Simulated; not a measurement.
### MgO (Fm-3m):V_Mg (0), core-level shifts

The cell holds 63 atoms: 31 Mg and 32 O. Its edges and angles: a = 8.428 Å, b = 8.428 Å, c = 8.428 Å, α = 90.0°, β = 90.0°, γ = 90.0°. It derives from MgO (space group Fm-3m). Nearest the centre at fractional (0.500, 0.500, 0.500): O46 at 2.22 Å, O53 at 2.22 Å, O62 at 2.22 Å, O31 at 2.23 Å, O60 at 2.23 Å, O61 at 2.23 Å, Mg34 at 2.90 Å, Mg44 at 2.90 Å.

* method: plane-wave PAW DFT, PBEsol; core-level binding energies by total-energy differences with a full core hole, atom by atom
* program: unnamed code
* settings: cutoff 420 eV, 1×1×1 k-mesh, smearing width 0.01 eV, host energy dense -1237.94 eV/atom, host miss at planned k 0.00976644 eV/atom, planned k 1x1x1 Gamma-centred, labelled O_a: 21, Mg_b: 0, O_c: 45, Mg_d: 33, O_e: 39, Mg_f: 40, O_g: 36, PAW set soft 2, cell from the host's, relaxed in a run of its own
* cost: 1 run, 2 min in all on 4 threads of Arm Neoverse V2, shared host (the runs of this entry)
* notes: In doubt: the core-hole state may not be the lowest, which bears on core levels. The run is spin-polarised, with a total moment of 2.00 μB a cell (absolute 2.20). One k-point samples the zone, so gaps and level spacings can miss the band edges. Keep in mind: sampling at the zone centre alone can move energies of charged and open-shell states by tenths of an eV or more in cells of this size; the images are only 8.4 Å apart; PBEsol makes the gap too small and tends to spread out bound carriers.
* shift of O 1s on O46, 2.2 Å from the centre: -0.80 eV
* shift of Mg 1s on Mg41, 4.2 Å from the centre: -0.69 eV
* shift of O 1s on O37, 4.7 Å from the centre: -0.24 eV
* shift of Mg 1s on Mg34, 2.9 Å from the centre: -0.18 eV

The largest shift is -0.80 eV, on O46: a lower binding energy, as for an atom that has gained charge or whose hole is screened by the defect's electrons. Total-energy differences hold the final-state screening. The far atom is only some ångströms off, so it stands for the bulk roughly; holes see their images.

**Core levels around V_B-H3 in BN (F-43m)**

The cell holds 66 atoms: 31 B, 32 N and 3 H. Cell: a = 7.220 Å, b = 7.220 Å, c = 7.220 Å, α = 90.0°, β = 90.0°, γ = 90.0°. It derives from BN (space group F-43m). Nearest the centre at fractional (0.500, 0.500, 0.500): H66 at 0.80 Å, H65 at 0.80 Å, H64 at 0.80 Å, N53 at 1.63 Å, N46 at 1.72 Å, N31 at 1.73 Å, N8 at 1.73 Å, B59 at 2.53 Å.

- method: plane-wave PAW DFT, r2SCAN; core-level binding energies by total-energy differences with a full core hole, atom by atom
- program: unnamed code
- settings: cutoff 500 eV, 1×1×1 k-mesh, smearing width 0.01 eV, host energy dense -272.003 eV/atom, host miss at planned k 0.0414025 eV/atom, planned k 1x1x1 Gamma-centred, labelled N_a: 21, B_b: 0, N_c: 52, N_d: 45, B_e: 58, B_f: 57, N_g: 15, PAW set soft 2, cell from the host's, relaxed in a run of its own
- cost: 1 run, 2.4 min in all on 4 threads of Arm Neoverse V2, shared host (the runs of this entry)
- notes: One k-point samples the zone, so gaps and level spacings can miss the band edges. What this leaves open: sampling at the zone centre alone can move energies of charged and open-shell states by tenths of an eV or more in cells of this size; the images are only 7.2 Å apart; r2SCAN makes the gap too small and tends to spread out bound carriers.
- shift of N 1s on N53, 1.6 Å from the centre: -1.39 eV
- shift of N 1s on N46, 1.7 Å from the centre: +0.43 eV
- shift of B 1s on B59, 2.5 Å from the centre: -0.31 eV
- shift of N 1s on N16, 3.0 Å from the centre: +0.10 eV

The largest shift is -1.39 eV, on N53: a lower binding energy, as for an atom that has gained charge or whose hole is screened by the defect's electrons. Total-energy differences hold the final-state screening. The far atom is only some ångströms off, so it stands for the bulk roughly; holes see their images.

[Hosts, paths, dates, database ids (printed as entryN), source tags and the programs' standing remarks are cut or masked in the printed files.]
